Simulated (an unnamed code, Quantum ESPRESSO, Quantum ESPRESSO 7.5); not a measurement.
# Evanescent states of SrZrO3, cubic perovskite type, lattice constant set to 4.117 Å

Aim: how fast states decay in the gap of SrZrO3, cubic perovskite type, lattice constant set to 4.117 Å.

Program: Quantum ESPRESSO 7.5. Level of theory: plane-wave DFT, LDA, GBRV ultrasoft pseudopotentials (cross-check by the unnamed code with PAW datasets). Results are calculated unless marked as measured.

Report form: the programs' logs are mostly left out.

The structure was built from a prototype and need not be the compound's stable phase.

### 1. The starting structure

The structure is cubic, space group Pm-3m (No. 221). Conventional cell: a = 4.117 Å, b = 4.117 Å, c = 4.117 Å, α = 90.00°, β = 90.00°, γ = 90.00°. Nearest to Sr lie 12 O at 2.91 Å. Nearest to O lie 2 Zr at 2.06 Å and 4 Sr at 2.91 Å. Nearest to Zr lie 6 O at 2.06 Å. Farther neighbours and most contacts between anions are not listed.

### 2. SCF with pw.x

pwcond needs a cell whose third axis lies along the current and stands perpendicular to the other two.

Contents of scf.in:

```
&control
  prefix = 'scf'
  outdir = './out'
  pseudo_dir = './pseudo'
  calculation = 'scf'
  tprnfor = .true.
/
&system
  ibrav = 0
  nat = 5
  ntyp = 3
  ecutwfc = 40
  ecutrho = 200
  occupations = 'fixed'
  nbnd = 24
/
&electrons
  conv_thr = 1e-09
  mixing_beta = 0.6
  electron_maxstep = 120
/
ATOMIC_SPECIES
  Sr  87.6200  sr_lda_v1.uspp.F.UPF
  O   15.9990  o_lda_v1.2.uspp.F.UPF
  Zr  91.2240  zr_lda_v1.uspp.F.UPF
CELL_PARAMETERS angstrom
  4.11700000000000 0.00000000000000 0.00000000000000
  0.00000000000000 4.11700000000000 0.00000000000000
  0.00000000000000 0.00000000000000 4.11700000000000
ATOMIC_POSITIONS crystal
  Sr  0.000000000000 0.000000000000 0.000000000000
  O   0.500000000000 0.500000000000 0.000000000000
  Zr  0.500000000000 0.500000000000 0.500000000000
  O   0.500000000000 0.000000000000 0.500000000000
  O   0.000000000000 0.500000000000 0.500000000000
K_POINTS automatic
  6 6 6 0 0 0
```

The run is started by

```
$ OMP_NUM_THREADS=1 mpirun -n 2 pw.x -nk 2 -in scf.in > scf.out
```

It took 8.4 s on 2 MPI ranks of Intel Xeon Platinum 8488C (Sapphire Rapids), shared host; peak memory 0.22 GiB.

Read from the output:

| Property | Result |
| --- | --- |
| free energy | -3634.9632 eV |
| valence top, on the run's zero | 9.033 eV |
| conduction bottom, on the run's zero | 12.33 eV |
| gap by band count | 3.293 eV |

The program's own clock; routines nest. Time by routine:

```
     routine  wall time (s)  calls
       PWSCF           7.66      1
   electrons           6.09      1
     c_bands           4.31     10
     cegterg           3.74    100
       h_psi           2.67    437
    vloc_psi           1.98    437
        fftw           1.89  16064
    init_run           1.22      1
    sum_band            1.2     10
        newd            0.6     11
      calbec           0.51    577
      hinit0            0.5      1
     wfcinit            0.4      1
h_psi:calbec           0.37    437
```

The run needed 10 iterations to bring the estimated error under 1e-09 Ry.

### 3. Complex bands with pwcond.x

ikind = 0 solves one period of the crystal for all kz, real and complex, at each energy and k across. ewind and epsproj trim the two-dimensional plane-wave basis; nz1 sets the subslabs.

Contents of cbs.in:

```
&inputcond
  outdir = './out'
  prefixl = 'scf'
  band_file = 'cbs'
  ikind = 0
  ewind = 4.0
  epsproj = 1e-05
  nz1 = 7
  energy0 = 4.93
  denergy = -0.17
/
4
  0.00000000 0.00000000 1.00000000
  0.50000000 0.00000000 1.00000000
  0.50000000 0.50000000 1.00000000
  0.25000000 0.00000000 1.00000000
42
```

The run is started by

```
$ OMP_NUM_THREADS=1 mpirun -n 2 pwcond.x -in cbs.in > cbs.out
```

It took 3 min on 2 MPI ranks; peak memory 0.17 GiB.

Read from the output:

- peak of the smallest κ at the zone centre: 0.287 Å⁻¹
- energy of the peak at the zone centre: 2.04 eV
- peak of the smallest κ at (1/2, 0): 0.322 Å⁻¹
- peak of the smallest κ at (1/4, 0): 0.308 Å⁻¹

K across = (0, 0) in the cell's reciprocal vectors; values within 0.0025 1/Å of each other count once, columns are sorted by size at each energy, a dash where no further value was kept. Im kz of the slowest decaying states against energy, zero at the highest filled level of the SCF mesh:

```
energy (eV)  decay 1 (Å⁻¹)  decay 2 (Å⁻¹)  decay 3 (Å⁻¹)
      -2.04          0.243          0.337          0.935
      -1.87          0.231          0.925           1.38
      -1.70          0.142           0.28          0.916
      -1.53          0.225          0.428          0.905
      -1.36           0.28          0.522          0.895
      -1.02          0.077          0.096          0.354
      -0.85          0.196          0.228           0.38
      -0.68          0.263          0.295          0.402
      -0.51          0.327          0.341           0.42
      -0.34          0.375          0.427          0.434
      -0.17          0.074          0.191          0.402
       0.00          0.123          0.269          0.422
       0.17          0.154          0.298          0.439
       0.34          0.179          0.315          0.452
       0.68          0.215          0.331          0.471
       0.85           0.23          0.334          0.477
       1.02          0.242          0.334           0.48
       1.19          0.253          0.332          0.479
       1.36          0.262          0.328          0.477
       1.53           0.27          0.322          0.474
       1.70          0.277          0.314          0.471
       1.87          0.282          0.304          0.466
       2.04          0.287          0.292           0.46
       2.21          0.277          0.291          0.453
       2.55          0.238          0.295          0.438
       2.72          0.213          0.295          0.429
       2.89          0.182          0.294          0.419
       3.06           0.14           0.29          0.362
       3.23          0.073          0.194          0.285
       3.40          0.276          0.389          0.397
       3.57          0.264          0.378           0.46
       3.74          0.248           0.36          0.368
       3.91          0.226          0.234          0.338
       4.25          0.159          0.282           0.31
       4.42            0.1          0.245           0.27
       4.59          0.198          0.217          0.355
       4.76           0.13          0.141          0.349
       4.93          0.343          0.438          0.701
```

K across = (0, 0) in the cell's reciprocal vectors. The Re kz of states that move upwards by energy, zero at the highest filled level of the SCF mesh:

```
energy (eV)  channel 1 (Å⁻¹)  channel 2 (Å⁻¹)  channel 3 (Å⁻¹)  channel 4 (Å⁻¹)  channel 5 (Å⁻¹)  channel 6 (Å⁻¹)
      -2.04           -0.527           -0.514           -0.514           -0.209                -                -
      -1.53           -0.465           -0.375           -0.375           -0.351                -                -
      -1.02           -0.241                -                -                -                -                -
      -0.51           -0.128                -                -                -                -                -
       0.00                -                -                -                -                -                -
       0.51                -                -                -                -                -                -
       1.02                -                -                -                -                -                -
       1.36                -                -                -                -                -                -
       1.87                -                -                -                -                -                -
       2.38                -                -                -                -                -                -
       2.89                -                -                -                -                -                -
       3.40           0.0997           0.0997            0.265                -                -                -
       3.91            0.250            0.250                -                -                -                -
       4.42            0.355            0.355                -                -                -                -
       4.93           0.0843           0.0907            0.212            0.452            0.452                -
```

K across = (1/2, 0) in the cell's reciprocal vectors; values within 0.0025 1/Å of each other count once, columns are sorted by size at each energy, a dash where no further value was kept. Im kz of the slowest decaying states against energy, zero at the highest filled level of the SCF mesh:

```
energy (eV)  decay 1 (Å⁻¹)  decay 2 (Å⁻¹)  decay 3 (Å⁻¹)
      -2.04          0.201          0.225          0.519
      -1.70          0.268          0.275          0.415
      -1.36           0.19          0.425          0.446
      -1.02          0.397           0.57          0.673
      -0.68          0.116            0.5          0.611
      -0.34          0.064          0.136          0.572
       0.00          0.157           0.16          0.298
       0.34          0.205          0.345          0.442
       0.68          0.239          0.366          0.566
       1.02          0.264          0.373          0.583
       1.36          0.284          0.371          0.591
       1.53          0.292          0.367          0.593
       1.87          0.307          0.355          0.593
       2.21          0.318          0.335          0.588
       2.55          0.307          0.326          0.579
       2.89           0.27          0.333          0.567
       3.23          0.217          0.337          0.551
       3.57          0.133          0.339          0.531
       3.91           0.34          0.506          0.629
       4.25          0.338          0.476           0.61
       4.59          0.335           0.44          0.589
       4.93           0.33          0.393          0.543
```

K across = (1/2, 1/2) in the cell's reciprocal vectors; values within 0.0025 1/Å of each other count once, columns are sorted by size at each energy, a dash where no further value was kept. Im kz of the slowest decaying states against energy, zero at the highest filled level of the SCF mesh:

```
energy (eV)  decay 1 (Å⁻¹)  decay 2 (Å⁻¹)  decay 3 (Å⁻¹)
      -2.04          0.152          0.541          0.977
      -1.87          0.148          0.559          0.987
      -1.53          0.076           0.59           1.00
      -1.36          0.604           1.01           1.13
      -1.02          0.627           1.01           1.04
      -0.85          0.637          0.984           1.01
      -0.68           0.02          0.646          0.917
      -0.34          0.143          0.662          0.717
      -0.17          0.172          0.519          0.668
       0.00          0.017          0.195          0.674
       0.17          0.191          0.215          0.554
       0.34          0.232          0.266          0.684
       0.68           0.26          0.363          0.692
       0.85          0.272            0.4          0.695
       1.02          0.282           0.43          0.697
       1.36          0.301          0.479          0.701
       1.53          0.308          0.499          0.702
       1.87          0.322           0.53          0.702
       2.04          0.327          0.541          0.701
       2.21          0.332          0.551            0.7
       2.55           0.34          0.563          0.697
       2.72          0.344          0.566          0.694
       3.06          0.349          0.567          0.688
       3.23          0.351          0.565          0.684
       3.57          0.354          0.555          0.674
       3.74          0.354          0.548          0.668
       3.91          0.355          0.539          0.662
       4.25          0.354          0.516          0.648
       4.42          0.353          0.502          0.641
       4.76          0.349          0.468          0.623
       4.93          0.346          0.448          0.577
```

K across = (1/4, 0) in the cell's reciprocal vectors; values within 0.0025 1/Å of each other count once, columns are sorted by size at each energy, a dash where no further value was kept. The Im kz of the slowest decaying states by energy, zero at the highest filled level of the SCF mesh:

```
energy (eV)  decay 1 (Å⁻¹)  decay 2 (Å⁻¹)  decay 3 (Å⁻¹)
      -2.04          0.514          0.588           1.02
      -1.87          0.059          0.223          0.479
      -1.53          0.024          0.053          0.377
      -1.36           0.15          0.226          0.534
      -1.02          0.008          0.383          0.433
      -0.85          0.459          0.486          0.532
      -0.68          0.446          0.525           0.53
      -0.34          0.033          0.355          0.579
      -0.17           0.11           0.23            0.4
       0.00          0.148          0.284          0.428
       0.17          0.176          0.313          0.448
       0.34          0.199          0.331          0.463
       0.68          0.233           0.35          0.481
       0.85          0.247          0.354          0.487
       1.02          0.259          0.355           0.49
       1.36          0.279          0.351          0.492
       1.53          0.288          0.346          0.491
       1.87          0.302           0.33          0.485
       2.04          0.308          0.319          0.481
       2.21          0.306          0.313          0.474
       2.55          0.273          0.321          0.459
       2.72          0.252          0.324          0.449
       3.06          0.196          0.329          0.424
       3.23          0.156          0.331           0.41
       3.57          0.333          0.374           0.58
       3.74          0.334          0.352          0.558
       3.91          0.326          0.334          0.533
       4.25          0.257          0.332          0.473
       4.42          0.203           0.33          0.448
       4.76          0.215           0.32          0.379
       4.93          0.157          0.212          0.312
```

The program's own clock; routines nest. Time by routine:

```
     routine  wall time (s)  calls
      PWCOND          180.6      1
scatter_forw          105.2    168
      compbs          73.13    168
    compbs_2             69    168
       local           1.32      4
        init           0.82      1
       poten           0.13      1
```

### 4. Complex bands with pwcond.x, with ewind = 6.0 and epsproj = 1e-07

A sensitivity test on the input.

cbs.w.in is the input of step 3 with these lines changed:

```diff
@@ -3,6 +3,6 @@
   prefixl = 'scf'
-  band_file = 'cbs'
+  band_file = 'cbs.w'
   ikind = 0
-  ewind = 4.0
-  epsproj = 1e-05
+  ewind = 6.0
+  epsproj = 1e-07
   nz1 = 7
```

The run is started by

```
$ OMP_NUM_THREADS=1 mpirun -n 2 pwcond.x -in cbs.w.in > cbs.w.out
```

Wall time 7 min (2 MPI ranks); peak memory 0.21 GiB; 14 min of CPU time.

Beside the run it was changed from:

```
                                       quantity  this run  unchanged run  difference
peak of the smallest κ at the zone centre (Å⁻¹)     0.287          0.287           0
       peak of the smallest κ at (1/2, 0) (Å⁻¹)     0.322          0.322           0
                                  wall time (s)       422            181
```

The physical values in this table stay within 0.05 %.

(Part 1 of 2 ends here.)

[Logs are printed without paths, hosts, clocks, repeated set-up lines and the standing remarks that a program may print on its own settings, such as how far it seeks lower states.]

[Hosts, paths, dates, database ids (printed as entryN), source tags and the programs' standing remarks are cut or masked in the printed files.]

[Maps of the electrostatic potential energy from the unnamed code leave out the sawtooth potential of an applied field or a dipole correction, so their vacuum need not be flat; planar profiles and work functions include it.]
